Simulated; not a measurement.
# Cs2AgSbBr6 (Fm-3m): a band-gap study from r2SCAN to G0W0 at the band limit, part 2 of 3

The study climbs from cheap functionals to G0W0 on Cs2AgSbBr6 (Fm-3m) and then asks what each convergence step is worth.

Density functionals, hybrids, G0W0, plane waves, PAW. Known limits of the many-body steps: not at the basis limit; d shell near the gap, gap tends to lie low; no spin-orbit coupling.

So far. Step 5 (HSE06+SOC): The gap stands −0.05 eV against HSE06. Step 6 (G0W0, 4×4×4 mesh, 714 empty bands, screening to 90 eV …): The gap on the mesh goes from 1.20 eV to 1.88 eV, a correction of +0.68 eV. Between the two edge states, bare exchange in place of the xc potential would open the gap by 5.61 eV, and correlation takes back 4.94 eV.

In doubt: one-shot GW on d or f shells is unsure, so the values of those runs are not to be relied on; masses and optical values from hybrid runs of this build are listed as unsure (step 10), which bears on the screening that GW takes from such a start.

### 7. G0W0, 4×4×4 mesh, 1536 empty bands, screening to 150 eV, hard PAW files

Level of this step: G0W0 on r2SCAN, plane waves, PAW.

Another rung: the empty bands reach about as high as the screening cutoff, so the two stay in balance.

File input.yaml:

```yaml
crystal:
  lattice:
    - [0.0, 5.689253, 5.689253]
    - [5.689253, 0.0, 5.689253]
    - [5.689253, 5.689253, 0.0]
  atoms:
    - { symbol: Cs, position: [0.75, 0.75, 0.75] }
    - { symbol: Cs, position: [0.25, 0.25, 0.25] }
    - { symbol: Ag, position: [0.5, 0.5, 0.5] }
    - { symbol: Sb, position: [0.0, 0.0, 0.0] }
    - { symbol: Br, position: [0.751554, 0.248446, 0.248446] }
    - { symbol: Br, position: [0.248446, 0.248446, 0.751554] }
    - { symbol: Br, position: [0.248446, 0.751554, 0.751554] }
    - { symbol: Br, position: [0.248446, 0.751554, 0.248446] }
    - { symbol: Br, position: [0.751554, 0.248446, 0.751554] }
    - { symbol: Br, position: [0.751554, 0.751554, 0.248446] }
kpoints:
  mp_grid: { grid: [4, 4, 4] }
hamiltonian:
  xc: r2scan
  pseudopotentials: { kind: paw, source: dft }
scf:
  occupations: { method: fixed }
gw:
  n_empty_bands: 1536
  ecut_chi: 150.0
  qp_bands: [v3, c3]
  qp_kpoints: band_edges
  screening: { model: contour_deformation }
```

Started as:

```console
> dft run input.yaml --threads 16 --pin off --max-ram 82944MiB --backend cuda --events-out ev --progress --plain --runs-dir out --devices 1 --max-vram 78GiB
```

Numbers of over 12 decimals in the logs are rounded to 6 here.

Output:

```text
GPUs: using 1 of 1 available (devices: 1).
[...]
Crystal: 10 atoms, lattice volume = 368.295 Å³
Basis set: ecut = 680 eV, 14841 PW (Γ), exchange–correlation on 288×288×288 points (64 copies of the dense FFT grid, shifted against one another)
Bands: 96, of which v1, the nominal top of the filled ones, is band 80 counted from 1 (79 counted from 0)
Symmetry: 48 space group operations
[...]
k-points: 8 of 64
[...]
1    78      3.5505   -19.6734     2.4602   -16.2640  0.7473     2.5724     2.6012  root
     1    79      3.7080   -23.9589     2.8092   -20.4259  0.7380     2.9677     2.9842  root
[...]
7    80      4.9776   -22.6346     1.5374   -20.5308  0.7620     4.4049     4.4112  root
     7    81      7.5451   -11.1813    -3.4700   -14.9401  0.7678     7.8358     7.8338  root
     7    82      7.8825   -10.5537    -3.6110   -14.4759  0.7593     8.1963     8.1938  root
     7    83      7.8825   -10.5537    -3.6110   -14.4759  0.7593     8.1963     8.1938  root
[key lines of the parts left out:]
SCF converged after 10 iterations
```

It took 1.8 min on 1 × NVIDIA GB200 (shared by 2 runs) with 16 threads of Arm Neoverse V2, shared host; peak memory 11 GiB.

This step gave:

```
bands summed                                 : 1616
RPA ε∞ on this mesh (eigenvalues)            : 4.411, 4.411, 4.411
plane waves in the screening matrix          : 1471
G0W0 gap on the mesh                         : 1.973 eV
k of the valence top                         : 0, -0.5, -0.5
k of the conduction bottom                   : 0, 0, -0.5
starting gap on the mesh                     : 1.205 eV
least direct G0W0 gap on the computed points : 3.177 eV
```

Against the run with 4×4×4 mesh, 714 empty bands, screening to 90 eV, hard PAW files, the gap moves by +0.09 eV.

### 8. G0W0, 4×4×4 mesh, 2917 empty bands, screening to 230 eV, hard PAW files

Edit input.yaml of step 7 so:

```diff
@@ -24,4 +24,4 @@
 gw:
-  n_empty_bands: 1536
-  ecut_chi: 150.0
+  n_empty_bands: 2917
+  ecut_chi: 230.0
   qp_bands: [v3, c3]
```

Output:

```text
GPUs: using 1 of 1 available (devices: 1).
[...]
Crystal: 10 atoms, lattice volume = 368.295 Å³
Basis set: ecut = 680 eV, 14841 PW (Γ), exchange–correlation on 288×288×288 points (64 copies of the dense FFT grid, shifted against one another)
Bands: 96, of which v1, the nominal top of the filled ones, is band 80 counted from 1 (79 counted from 0)
Symmetry: 48 space group operations
[...]
k-points: 8 of 64
[...]
1    78      3.5505   -19.6734     2.3380   -16.2640  0.7471     2.4409     2.4790  root
     1    79      3.7080   -23.9589     2.6924   -20.4259  0.7374     2.8444     2.8673  root
[...]
7    80      4.9776   -22.6346     1.3992   -20.5308  0.7614     4.2629     4.2731  root
     7    81      7.5451   -11.1813    -3.5655   -14.9401  0.7675     7.7392     7.7383  root
     7    82      7.8825   -10.5537    -3.7055   -14.4759  0.7592     8.1005     8.0992  root
     7    83      7.8825   -10.5537    -3.7055   -14.4759  0.7592     8.1005     8.0992  root
[key lines of the parts left out:]
SCF converged after 10 iterations
```

The job ended after 4.1 min (1 × NVIDIA GB200 (shared by 2 runs) with 16 threads; peak memory 22 GiB; 9.8 min of CPU time).

Numbers from this step:

| Property | Result |
| --- | --- |
| bands summed | 2997 |
| RPA ε∞ on this mesh (eigenvalues) | 4.408, 4.408, 4.408 |
| plane waves in the screening matrix | 2891 |
| G0W0 gap on the mesh | 2.036 eV |
| k of the valence top | 0, -0.5, -0.5 |
| k of the conduction bottom | 0, 0, -0.5 |
| starting gap on the mesh | 1.205 eV |
| least direct G0W0 gap on the computed points | 3.223 eV |

Against the run with 4×4×4 mesh, 1536 empty bands, screening to 150 eV, hard PAW files, the gap moves by +0.06 eV.

### 9. G0W0, 4×4×4 mesh, 5242 empty bands, screening to 340 eV, hard PAW files

Edit input.yaml of step 8 so:

```diff
@@ -24,4 +24,4 @@
 gw:
-  n_empty_bands: 2917
-  ecut_chi: 230.0
+  n_empty_bands: 5242
+  ecut_chi: 340.0
   qp_bands: [v3, c3]
```

Output:

```text
GPUs: using 1 of 1 available (devices: 1).
[...]
Crystal: 10 atoms, lattice volume = 368.295 Å³
Basis set: ecut = 680 eV, 14841 PW (Γ), exchange–correlation on 288×288×288 points (64 copies of the dense FFT grid, shifted against one another)
Bands: 96, of which v1, the nominal top of the filled ones, is band 80 counted from 1 (79 counted from 0)
Symmetry: 48 space group operations
[...]
k-points: 8 of 64
[...]
SCF iter   1: F=—  HF=-65210.956428 eV  |F-HF|=—  |Δ(HF+E_count)|=         —  Δρ=4.87e-2  dr2=1.44e1  dr2_τ=1.91e-1  ethr=3.10e-3  ⟨swp⟩=8.8  Hψ=2908  notcnv=0  defer=109
[...]
SCF iter   6: F=—  HF=-65204.930211 eV  |F-HF|=—  |Δ(HF+E_count)|=   2.14e-4  Δρ=2.82e-4  dr2=3.82e-4  dr2_τ=2.78e-5  ethr=7.92e-6  ⟨swp⟩=5.0  Hψ=1548  notcnv=0  defer=108
[...]
SCF iter   8: F=—  HF=-65204.930681 eV  |F-HF|=—  |Δ(HF+E_count)|=   2.80e-5  Δρ=3.56e-5  dr2=5.30e-6  dr2_τ=2.30e-7  ethr=6.00e-8  ⟨swp⟩=4.0  Hψ=1840  notcnv=0  defer=108
[...]
SCF 1 converged in 10 iterations: F = -65204.930687 eV  dr2 = 1.81e-8
[...]
SCF converged after 10 iterations
[...]
0    78      3.6432   -19.7844     2.2254   -16.4093  0.7485     2.4499     2.4935  root
     0    79      4.0140   -26.4567     2.6912   -22.9639  0.7380     3.1935     3.2125  root
     0    80      4.0140   -26.4567     2.6912   -22.9639  0.7380     3.1935     3.2125  root
     0    81      7.3288    -9.6162    -3.5868   -13.3358  0.7757     7.4619     7.4616  root
     0    82      7.3288    -9.6162    -3.5868   -13.3358  0.7757     7.4619     7.4616  root
     0    83      7.3288    -9.6162    -3.5868   -13.3358  0.7757     7.4619     7.4616  root
     1    78      3.5505   -19.6734     2.2586   -16.2640  0.7470     2.3545     2.3996  root
     1    79      3.7080   -23.9589     2.6092   -20.4259  0.7370     2.7557     2.7841  root
     1    80      3.7080   -23.9589     2.6092   -20.4259  0.7370     2.7557     2.7841  root
     1    81      6.8228    -9.8256    -3.5055   -13.4329  0.7816     6.9248     6.9246  root
     1    82      7.9160   -11.0173    -3.6515   -14.8205  0.7592     8.0683     8.0677  root
     1    83      7.9160   -11.0173    -3.6515   -14.8205  0.7592     8.0683     8.0677  root
     2    78      3.5600   -22.6977     2.6097   -19.0927  0.7363     2.5290     2.5647  root
     2    79      3.5600   -22.6977     2.6097   -19.0927  0.7363     2.5290     2.5647  root
     2    80      3.9356   -18.1890     0.9583   -16.3719  0.7557     3.0542     3.0768  root
     2    81      6.2907    -9.6300    -3.4615   -13.1825  0.7868     6.3819     6.3817  root
     2    82      8.5038   -12.1376    -3.8585   -16.1719  0.7342     8.6806     8.6796  root
     2    83      8.5038   -12.1376    -3.8585   -16.1719  0.7342     8.6806     8.6796  root
     3    78      3.6361   -19.7641     2.2278   -16.3868  0.7484     2.4429     2.4867  root
     3    79      4.0113   -21.0171     1.5675   -18.6131  0.7487     3.1529     3.1748  root
     3    80      4.0118   -26.4680     2.7002   -22.9663  0.7375     3.1912     3.2103  root
     3    81      7.5406   -10.0383    -3.6456   -13.8245  0.7696     7.6816     7.6812  root
     3    82      7.5406   -10.0383    -3.6456   -13.8245  0.7696     7.6816     7.6812  root
     3    83      7.6628   -11.6146    -3.5609   -15.2989  0.7651     7.7866     7.7862  root
[...]
6    82      7.7229   -10.2889    -3.7140   -14.1539  0.7645     7.8745     7.8740  root
     6    83      8.0175   -10.6741    -3.8147   -14.6560  0.7551     8.1853     8.1847  root
     7    78      3.4118   -19.9810     2.3820   -16.4590  0.7436     2.2248     2.2718  root
     7    79      3.5215   -24.5299     2.7924   -20.8455  0.7292     2.6017     2.6295  root
     7    80      4.9776   -22.6346     1.3076   -20.5308  0.7610     4.1682     4.1815  root
     7    81      7.5451   -11.1813    -3.6245   -14.9401  0.7674     7.6797     7.6793  root
     7    82      7.8825   -10.5537    -3.7642   -14.4759  0.7591     8.0413     8.0406  root
     7    83      7.8825   -10.5537    -3.7642   -14.4759  0.7591     8.0413     8.0406  root
```

The job ended after 15 min (1 × NVIDIA GB200 (shared by 2 runs) with 16 threads; peak memory 30 GiB; 21 min of CPU time).

Numbers from this step:

```
bands summed                                 : 5322
RPA ε∞ on this mesh (eigenvalues)            : 4.407, 4.407, 4.407
plane waves in the screening matrix          : 5209
q-points in the mesh                         : 64
G0W0 gap on the mesh                         : 2.083 eV
k of the valence top                         : 0, -0.5, -0.5
k of the conduction bottom                   : 0, 0, -0.5
starting gap on the mesh                     : 1.205 eV
Z at the valence top                         : 0.7619
Z at the conduction bottom                   : 0.7868
least direct G0W0 gap on the computed points : 3.256 eV
```

Against the run with 4×4×4 mesh, 2917 empty bands, screening to 230 eV, hard PAW files, the gap moves by +0.05 eV.

Limits: finite bands, cutoff and mesh; d shell near the gap, gap tends to lie low; no spin-orbit coupling. v1 is the top filled band, c1 the lowest empty one. The levels before and after the correction (eV, zero at the valence-band top of each column):

|  | conduction bottom | valence top |
| --- | --- | --- |
| Kohn-Sham | 1.20 | 0.00 |
| G0W0 | 2.08 | 0.00 |

|  | level | occupation | energy (eV) |
| --- | --- | --- | --- |
| Kohn-Sham | (0 0 -0.5) v3-v2 | 2 | -1.526 |
| Kohn-Sham | (0 0 -0.5) v1 | 2 | -1.150 |
| Kohn-Sham | (0 0 -0.5) c1 | 0 | 1.205 |
| Kohn-Sham | (0 0 -0.5) c2-c3 | 0 | 3.418 |
| Kohn-Sham | (0 -0.5 -0.5) v3 | 2 | -1.457 |
| Kohn-Sham | (0 -0.5 -0.5) v2 | 2 | -1.076 |
| Kohn-Sham | (0 -0.5 -0.5) v1 | 2 | 0.000 |
| Kohn-Sham | (0 -0.5 -0.5) c1-c2 | 0 | 2.637 |
| Kohn-Sham | (0 -0.5 -0.5) c3 | 0 | 2.932 |
| G0W0 | (0 0 -0.5) v3-v2 | 2 | -1.734 |
| G0W0 | (0 0 -0.5) v1 | 2 | -1.222 |
| G0W0 | (0 0 -0.5) c1 | 0 | 2.083 |
| G0W0 | (0 0 -0.5) c2-c3 | 0 | 4.381 |
| G0W0 | (0 -0.5 -0.5) v3 | 2 | -1.819 |
| G0W0 | (0 -0.5 -0.5) v2 | 2 | -1.091 |
| G0W0 | (0 -0.5 -0.5) v1 | 2 | 0.000 |
| G0W0 | (0 -0.5 -0.5) c1-c2 | 0 | 3.575 |
| G0W0 | (0 -0.5 -0.5) c3 | 0 | 3.886 |

The parts of the quasiparticle energy at the two band edges (eV; QP = start + Σx + Σc − Vxc):

| run | edge | start | Σx | Σc | Vxc | Z | QP |
| --- | --- | --- | --- | --- | --- | --- | --- |
| 794 bands | valence top | 5.09 | -22.79 | 1.75 | -20.73 | 0.77 | 4.78 |
| 794 bands | conduction bottom | 6.29 | -9.63 | -3.18 | -13.18 | 0.79 | 6.66 |
| 1616 bands | valence top | 5.09 | -22.79 | 1.51 | -20.73 | 0.76 | 4.53 |
| 1616 bands | conduction bottom | 6.29 | -9.63 | -3.34 | -13.18 | 0.79 | 6.50 |
| 2997 bands | valence top | 5.09 | -22.79 | 1.37 | -20.73 | 0.76 | 4.39 |
| 2997 bands | conduction bottom | 6.29 | -9.63 | -3.42 | -13.18 | 0.79 | 6.43 |
| 5322 bands | valence top | 5.09 | -22.79 | 1.27 | -20.73 | 0.76 | 4.30 |
| 5322 bands | conduction bottom | 6.29 | -9.63 | -3.46 | -13.18 | 0.79 | 6.38 |

### 10. G0W0@HSE06, 4×4×4 mesh, 1536 empty bands, screening to 150 eV, hard PAW files

One-shot GW remembers its start. Another functional's orbitals and levels show by how much. Bands and cutoff differ from the step before, so it is read against an earlier run that matches them.

This step: G0W0 on HSE06, plane waves, PAW.

Edit input.yaml of step 9 so:

```diff
@@ -19,3 +19,3 @@
 hamiltonian:
-  xc: r2scan
+  xc: hse06
   pseudopotentials: { kind: paw, source: dft }
@@ -24,4 +24,4 @@
 gw:
-  n_empty_bands: 5242
-  ecut_chi: 340.0
+  n_empty_bands: 1536
+  ecut_chi: 150.0
   qp_bands: [v3, c3]
```

Output:

```text
GPUs: using 1 of 1 available (devices: 1).
[...]
Crystal: 10 atoms, lattice volume = 368.295 Å³
Basis set: ecut = 680 eV, 14841 PW (Γ)
Bands: 96, of which v1, the nominal top of the filled ones, is band 80 counted from 1 (79 counted from 0)
Symmetry: 48 space group operations
[...]
k-points: 8 of 64
[...]
0    83      7.4670    -9.3252    -3.3810   -12.9029  0.7974     7.6643     7.6637  root
     1    78      3.1697   -18.3055     1.3627   -16.3650  0.7709     2.5837     2.5919  root
     1    79      3.2122   -22.2521     2.3288   -19.3938  0.7666     2.6766     2.6827  root
[...]
7    80      4.6554   -21.5940     1.2186   -19.9335  0.7860     4.2107     4.2134  root
     7    81      7.7265   -10.7689    -3.4312   -14.3980  0.7902     7.9250     7.9244  root
     7    82      8.0695   -10.2951    -3.5312   -14.0357  0.7837     8.2798     8.2789  root
     7    83      8.0695   -10.2951    -3.5312   -14.0357  0.7837     8.2798     8.2789  root
```

Wall time 5.6 min (1 × NVIDIA GB200 (shared by 2 runs) with 16 threads); peak memory 11 GiB.

Numbers from this step:

```yaml
bands_summed: 1616
rpa_eps_infinity_on_this_mesh_eigenvalues: 3.872, 3.872, 3.872
plane_waves_in_the_screening_matrix: 1471
g0w0_gap_on_the_mesh: 2.243 eV
k_of_the_valence_top: 0, -0.5, -0.5
k_of_the_conduction_bottom: 0, 0, -0.5
starting_gap_on_the_mesh: 1.655 eV
least_direct_g0w0_gap_on_the_computed_points: 3.456 eV
```

Against the run with 4×4×4 mesh, 1536 empty bands, screening to 150 eV, hard PAW files on r2SCAN, the gap moves by +0.27 eV, while the start moved by +0.45 eV.

(Part 2 of 3 ends here.)

[Paths, hosts, dates, memory and timing lines, banners, echoed tables and standing remarks are left out of the program output.]

[Logs are printed without paths, hosts, clocks, repeated set-up lines and the standing remarks that a program may print on its own settings, such as how far it seeks lower states.]

[Runs of the session that timed out or met a known fault of the program may be left out.]

[Cells called generated may have been cut or substituted from an entry of the Crystallography Open Database or the Materials Project.]

[Hosts, paths, dates, database ids (printed as entryN), source tags and the programs' standing remarks are cut or masked in the printed files.]
